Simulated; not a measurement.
**Tc of AlVZn in the AlB2 type from its phonons**

What Tc do the phonons of AlVZn in the AlB2 type give, and how does it depend on μ*? The cell shown first is a relaxed one, from steps not shown here.

Method: DFT PBE, scalar-relativistic, plane waves, PAW; PAW set soft_1.

Report form: the programs' logs are mostly left out.

The structure was built from a prototype and need not be the compound's stable phase.

### Step 1. The cell after earlier relaxation steps

Symmetry: P-6m2, No. 187, hexagonal system. The conventional cell has a = 4.254 Å, b = 4.254 Å, c = 2.757 Å, α = 90.00°, β = 90.00°, γ = 120.00°. Nearest to V lie 2 V at 2.76 Å and 6 Zn at 2.82 Å and 6 Al at 2.82 Å. Nearest to Al lie 3 Zn at 2.46 Å and 2 Al at 2.76 Å and 6 V at 2.82 Å. Nearest to Zn lie 3 Al at 2.46 Å and 2 Zn at 2.76 Å and 6 V at 2.82 Å. Farther neighbours are not listed.

### Step 2. Resistivity: q 3×3×3, k 6×6×9, scattering 8×8×12

The run that gives the couplings also evaluates McMillan's and Allen and Dynes's formulas and, where asked, the Eliashberg equations, over a range of μ*.

File input.yaml:

```yaml
crystal:
  lattice:
    - [4.2535856692, 0.0, 0.0]
    - [-2.1267928346, 3.6837132467, 0.0]
    - [0.0, 0.0, 2.757188684]
  atoms:
    - { symbol: V, position: [0.0, 0.0, 0.0] }
    - { symbol: Al, position: [0.3333333333, 0.6666666667, 0.5] }
    - { symbol: Zn, position: [0.6666666667, 0.3333333333, 0.5] }
kpoints:
  mp_grid: { grid: [6, 6, 9] }
hamiltonian:
  xc: pbe
  pseudopotentials: { kind: paw, paw: { folder: soft_1 } }
scf:
  occupations: { method: methfessel_paxton, width: 0.2 }
output:
  eigenvalues: true
phonons:
  method: dfpt
  qmesh: [3, 3, 3]
  temperatures: { t_max: 1000, t_step: 50 }
  qpath:
    path:
      - [[0.0, 0.0, 0.0], [0.5, 0.0, 0.0], [0.33333333, 0.33333333, 0.0], [0.0, 0.0, 0.0], [0.0, 0.0, 0.5], [0.5, 0.0, 0.5], [0.33333333, 0.33333333, 0.5], [0.0, 0.0, 0.5]]
      - [[0.5, 0.0, 0.5], [0.5, 0.0, 0.0]]
      - [[0.33333333, 0.33333333, 0.5], [0.33333333, 0.33333333, 0.0]]
    npoints: 10
  electrical_resistivity:
    mesh: [8, 8, 12]
    temperatures: [20.0, 50.0, 77.0, 100.0, 150.0, 200.0, 300.0, 400.0, 600.0, 800.0]
  superconductivity: { mesh: [8, 8, 12] }
```

Started as:

```sh
> dft run input.yaml --threads 4 --pin off --max-ram 12288MiB --backend cpu --events-out ev --progress --plain --runs-dir out
```

The job ended after 5.1 min (4 threads of AMD EPYC 9R14 (Zen 4), shared host; peak memory 5.6 GiB).

This run has no spin polarisation, although V can carry a moment.

This step gave:

```
volume per atom                                                                : 14.40 Å³/atom
metallic on mesh                                                               : yes
gap on the k-mesh                                                              : 0 eV
zero point energy                                                              : 0.1152 eV/cell
share of imaginary modes in the plain interpolation between solved wavevectors : 0
highest frequency, solved or plainly interpolated                              : 361.8 cm⁻¹
Debye temperature (second moment)                                              : 419 K
resistivity at 300 K                                                           : 56.73 μΩ cm, mean of the axes
coupling constant λ                                                            : 0.5014
density of states at the Fermi level                                           : 1.647 states/eV a spin and cell
log mean phonon energy ħω_log                                                  : 16.9 meV
transport coupling constant λ_tr                                               : 0.4501, 0.4501, 0.6913 (xx, yy, zz)
Drude plasma energy                                                            : 2.719, 2.719, 4.364 eV (xx, yy, zz)
resistivity times mean free path                                               : 14.51, 14.51, 8.055 × 10⁻¹⁶ Ω m² (xx, yy, zz)
second-moment phonon energy ħω₂                                                : 20.15 meV
```

Transition temperatures:

```csv
μ*,McMillan Tc (K),Allen–Dynes Tc (K),isotropic Fermi-surface Tc (K),isotropic full bandwidth Tc (K),anisotropic Fermi-surface Tc (K),anisotropic full bandwidth Tc (K),anisotropic narrow window Tc (K)
0.08,3.19,3.26,3.01,3.01,3.98,3.9,3.94
0.1,2.41,2.46,2.22,2.22,3.14,3.09,3.11
0.12,1.75,1.78,1.56,1.58,2.43,2.41,2.41
0.13,1.46,1.49,1.29,1.32,2.12,2.11,2.11
0.14,1.2,1.22,1.05,1.09,1.84,1.85,1.83
0.16,0.773,0.786,0.665,0.709,1.36,1.39,1.36
0.2,0.239,0.243,0.207,0.251,0.695,0.749,0.709
```

### Step 3. Coupling and resistivity: scattering mesh 18×18×20

The next rung changes the scattering mesh, which samples the Fermi surface.

input.yaml: that of step 2 with these lines changed.

```diff
@@ -29,4 +29,4 @@
   electrical_resistivity:
-    mesh: [8, 8, 12]
+    mesh: [18, 18, 20]
     temperatures: [20.0, 50.0, 77.0, 100.0, 150.0, 200.0, 300.0, 400.0, 600.0, 800.0]
-  superconductivity: { mesh: [8, 8, 12] }
+  superconductivity: { mesh: [18, 18, 20] }
```

Run time: 6.6 min. Hardware: 4 threads; peak memory 5.6 GiB.

This step gave:

```
resistivity at 300 K                 : 58.22 μΩ cm, mean of the axes
coupling constant λ                  : 0.5056
density of states at the Fermi level : 1.765 states/eV a spin and cell
log mean phonon energy ħω_log        : 16.71 meV
transport coupling constant λ_tr     : 0.4589, 0.4589, 0.6633 (xx, yy, zz)
Drude plasma energy                  : 2.721, 2.721, 4.118 eV (xx, yy, zz)
resistivity times mean free path     : 14.23, 14.23, 8.016 × 10⁻¹⁶ Ω m² (xx, yy, zz)
second-moment phonon energy ħω₂      : 20.07 meV
```

Transition temperatures:

```
  μ*  McMillan Tc (K)  Allen–Dynes Tc (K)  isotropic Fermi-surface Tc (K)  isotropic full bandwidth Tc (K)  anisotropic Fermi-surface Tc (K)  anisotropic full bandwidth Tc (K)  anisotropic narrow window Tc (K)
0.08             3.24                3.32                            3.06                             3.05                               4.1                                4.1                              4.13
 0.1             2.46                2.52                            2.26                             2.26                              3.25                               3.26                              3.28
0.12              1.8                1.83                            1.61                             1.61                              2.54                               2.55                              2.55
0.13             1.51                1.54                            1.33                             1.34                              2.22                               2.24                              2.24
0.14             1.24                1.27                            1.09                             1.11                              1.94                               1.96                              1.95
0.16            0.807               0.822                           0.692                             0.72                              1.45                               1.48                              1.46
 0.2            0.257               0.261                           0.221                             0.25                             0.756                              0.794                              0.77
```

Between step 2 and this run (scattering mesh 18×18×20) the value for the log mean phonon energy ħω_log moves from 16.9 meV to 16.7 meV.

### Step 4. Electron–phonon run: q 3×3×3, k 9×9×9, scattering 12×12×16

The next rung changes the k mesh of the density and its response; the scattering mesh, which samples the Fermi surface.

input.yaml: that of step 3 with these lines changed.

```diff
@@ -10,3 +10,3 @@
 kpoints:
-  mp_grid: { grid: [6, 6, 9] }
+  mp_grid: { grid: [9, 9, 9] }
 hamiltonian:
@@ -29,4 +29,4 @@
   electrical_resistivity:
-    mesh: [18, 18, 20]
+    mesh: [12, 12, 16]
     temperatures: [20.0, 50.0, 77.0, 100.0, 150.0, 200.0, 300.0, 400.0, 600.0, 800.0]
-  superconductivity: { mesh: [18, 18, 20] }
+  superconductivity: { mesh: [12, 12, 16] }
```

The job ended after 6.8 min (4 threads; peak memory 5.6 GiB).

This step gave:

| Quantity | Value |
| --- | --- |
| zero point energy | 0.1151 eV/cell |
| highest frequency, solved or plainly interpolated | 361.5 cm⁻¹ |
| resistivity at 300 K | 56.89 μΩ cm, mean of the axes |
| coupling constant λ | 0.5076 |
| density of states at the Fermi level | 1.726 states/eV a spin and cell |
| log mean phonon energy ħω_log | 16.81 meV |
| transport coupling constant λ_tr | 0.4657, 0.4657, 0.6827 (xx, yy, zz) |
| Drude plasma energy | 2.841, 2.841, 4.05 eV (xx, yy, zz) |
| resistivity times mean free path | 13.21, 13.21, 8.936 × 10⁻¹⁶ Ω m² (xx, yy, zz) |
| second-moment phonon energy ħω₂ | 20.13 meV |

Transition temperatures:

```csv
μ*,McMillan Tc (K),Allen–Dynes Tc (K),isotropic Fermi-surface Tc (K),isotropic full bandwidth Tc (K),anisotropic Fermi-surface Tc (K),anisotropic full bandwidth Tc (K),anisotropic narrow window Tc (K)
0.08,3.3,3.39,3.12,3.1,4.1,4.02,4.04
0.1,2.51,2.57,2.31,2.3,3.25,3.19,3.2
0.12,1.84,1.88,1.64,1.65,2.53,2.49,2.49
0.13,1.54,1.57,1.36,1.38,2.21,2.19,2.19
0.14,1.28,1.3,1.12,1.13,1.92,1.91,1.91
0.16,0.832,0.846,0.714,0.743,1.43,1.44,1.43
0.2,0.268,0.272,0.231,0.263,0.741,0.776,0.751
```

The Eliashberg function α²F has structure finer than the step of the table below, so its rows give means over 1 meV, whole bins alone (the curve runs from 0.177 to 45.1 meV). Peaks (meV: height): α²F 12.9: 0.260, 19.6: 0.298, 21.7: 0.511, 25.6: 0.317, 40.8: 0.141, 44.3: 0.155; α²F tr 13.3: 0.247, 19.6: 0.347, 21.7: 0.574, 25.6: 0.330, 44.3: 0.166.

Eliashberg function α²F against phonon energy; means over each step:

```csv
phonon energy (meV),α²F,α²F tr
1,1.3e-5,0
2,2.5e-4,3.8e-5
3,0.00115,2.9e-4
4,0.00317,0.00116
5,0.00658,0.00317
6,0.0112,0.00677
7,0.0171,0.0126
8,0.0252,0.0211
9,0.0491,0.0456
10,0.137,0.133
11,0.210,0.194
12,0.208,0.191
13,0.243,0.235
14,0.209,0.234
15,0.143,0.180
16,0.119,0.140
17,0.198,0.235
18,0.216,0.253
19,0.258,0.296
20,0.247,0.281
21,0.263,0.289
22,0.312,0.356
23,0.209,0.225
24,0.222,0.231
25,0.222,0.234
26,0.233,0.254
27,0.118,0.152
28,0.0824,0.110
29,0.0226,0.0274
30,0.00983,0.0131
31,0.00984,0.0129
32,0.0104,0.0134
33,0.0115,0.0144
34,0.0128,0.0150
35,0.0141,0.0155
36,0.0179,0.0185
37,0.0201,0.0200
38,0.0248,0.0244
39,0.0345,0.0362
40,0.0620,0.0669
41,0.116,0.123
42,0.105,0.116
43,0.100,0.100
44,0.122,0.131
```

The Eliashberg function α²F has structure finer than the step of the table below, so its rows give means over 2 meV, whole bins alone (the curve runs from 0.177 to 45.1 meV). Peaks (meV: height): α²F 12.9: 0.260, 19.6: 0.298, 21.7: 0.511, 25.6: 0.317; V 17.1: 0.129, 19.6: 0.174, 21.7: 0.255, 25.6: 0.261; Al 21.7: 0.0532, 40.8: 0.128, 42.6: 0.111, 44.3: 0.117; Zn 12.9: 0.161, 19.6: 0.093, 21.7: 0.202, 44.3: 0.0331.

Eliashberg function α²F against phonon energy; means over each step:

| phonon energy (meV) | α²F | V | Al | Zn |
| --- | --- | --- | --- | --- |
| 2 | 3.3e-4 | 1.1e-4 | 5.3e-5 | 1.5e-4 |
| 4 | 0.00338 | 0.00116 | 6.0e-4 | 0.00162 |
| 6 | 0.0113 | 0.00367 | 0.00195 | 0.00572 |
| 8 | 0.0256 | 0.00701 | 0.00359 | 0.0150 |
| 10 | 0.134 | 0.0338 | 0.00596 | 0.0947 |
| 12 | 0.219 | 0.0681 | 0.0136 | 0.137 |
| 14 | 0.208 | 0.0545 | 0.0202 | 0.134 |
| 16 | 0.135 | 0.0656 | 0.0207 | 0.0489 |
| 18 | 0.222 | 0.119 | 0.0324 | 0.0708 |
| 20 | 0.239 | 0.141 | 0.0247 | 0.0731 |
| 22 | 0.289 | 0.150 | 0.0294 | 0.109 |
| 24 | 0.217 | 0.139 | 0.0143 | 0.0636 |
| 26 | 0.209 | 0.175 | 0.0103 | 0.0242 |
| 28 | 0.0757 | 0.0675 | 0.00579 | 0.00245 |
| 30 | 0.0106 | 0.00374 | 0.00646 | 4.5e-4 |
| 32 | 0.0105 | 0.00223 | 0.00788 | 3.1e-4 |
| 34 | 0.0128 | 0.00192 | 0.0106 | 3.0e-4 |
| 36 | 0.0175 | 0.00203 | 0.0151 | 3.5e-4 |
| 38 | 0.0253 | 0.00268 | 0.0222 | 4.2e-4 |
| 40 | 0.0684 | 0.00515 | 0.0611 | 0.00212 |
| 42 | 0.109 | 0.00415 | 0.0915 | 0.0136 |
| 44 | 0.0969 | 0.00330 | 0.0740 | 0.0196 |

Anisotropic full-bandwidth solution, weighted at the Fermi level. Gaps:

```
 mu*  T (K)  mean gap (meV)  5 % (meV)  95 % (meV)  mean Z
 0.1  0.798           0.423      0.203       0.614    1.53
 0.1    1.6             0.4       0.19        0.58    1.53
 0.1   2.39            0.32      0.151       0.463    1.53
 0.1   2.87           0.215      0.101       0.312    1.53
0.13  0.547            0.28      0.111       0.423    1.53
0.13   1.09           0.263      0.104       0.398    1.53
0.13   1.64            0.21     0.0824       0.318    1.53
0.13   1.97           0.142     0.0553       0.214    1.53
0.16  0.361           0.177     0.0537       0.279    1.53
0.16  0.721           0.166       0.05       0.263    1.53
0.16   1.08           0.133     0.0395       0.209    1.53
0.16    1.3          0.0894     0.0265       0.141    1.53
```

dTc/da2F against phonon energy:

| phonon energy (meV) | dTc/da2F (K/meV) |
| --- | --- |
| 2 | - |
| 4 | 4.22 |
| 6 | 3.41 |
| 8 | 2.86 |
| 10 | 2.45 |
| 12 | 2.14 |
| 14 | 1.90 |
| 16 | 1.70 |
| 18 | 1.54 |
| 20 | 1.40 |
| 22 | 1.28 |
| 24 | 1.18 |
| 26 | 1.09 |
| 28 | 1.01 |
| 30 | 0.946 |
| 32 | 0.884 |
| 34 | 0.829 |
| 36 | 0.781 |
| 38 | 0.737 |
| 40 | 0.696 |
| 42 | 0.659 |
| 44 | 0.626 |

The share of the Fermi-level states by lambda of a state:

```csv
lambda of a state,share of the Fermi-level states
0.249,0.0276
0.275,0.0442
0.302,0.0529
0.328,0.0531
0.355,0.0232
0.381,0.0297
0.408,0.118
0.434,0.0625
0.461,0.0242
0.487,0.026
0.513,0.0513
0.540,0.0429
0.566,0.0982
0.593,0.0528
0.619,0.0868
0.646,0.0436
0.672,0.0703
0.699,0.0028
0.725,0.0012
0.752,0.0373
0.778,0.0171
0.804,0.0228
0.831,0.0094
0.857,0.0017
```

### Step 5. What came out

```
meshes                                 : q 3×3×3, k 9×9×9, scattering 12×12×16
coupling constant λ                    : 0.508
log mean phonon energy ħω_log          : 16.8 meV
Allen–Dynes Tc at μ* = 0.1             : 2.57 K
Allen–Dynes Tc at μ* = 0.13            : 1.57 K
anisotropic Eliashberg Tc at μ* = 0.1  : 3.19 K
anisotropic Eliashberg Tc at μ* = 0.13 : 2.19 K
```

In words: In the last run (PBE, q 3×3×3, k 9×9×9, scattering 12×12×16), with λ = 0.51 and ħω_log = 16.8 meV, Tc at μ* = 0.13 is 1.5 K by McMillan's formula, 1.6 K by Allen and Dynes's and 2.2 K by the anisotropic Eliashberg equations. Raising μ* from 0.10 to 0.16 lowers the Allen–Dynes value from 2.6 to 0.85 K. The mean gap at a quarter of Tc gives 2Δ/k_B Tc = 2.97, against 3.53 in weak-coupling theory. The gap spreads from 0.11 to 0.42 meV over nine tenths of the Fermi surface. By the run's own test λ is not converged in the fine mesh: it moves by 2 % between the two finest, and by up to 5 % in the other runs. The run's transport test calls it not converged in the mesh; ρ(300 K) moves by 6 % in the component that moves most. Over the runs, λ takes the values 0.501, 0.506 and 0.508, in the order shown. The structure is a hand-built model. The compound is a prototype filled by a generator; whether it can be made, and whether it orders so, was not tested. μ* is a typed number, phonons are harmonic, and spin fluctuations are left out; at μ* = 0.13 McMillan's formula turns 1 % in λ into about 4.9 % in Tc.

[Logs are printed without paths, hosts, clocks, repeated set-up lines and the standing remarks that a program may print on its own settings, such as how far it seeks lower states.]

[Hosts, paths, dates, database ids (printed as entryN), source tags and the programs' standing remarks are cut or masked in the printed files.]
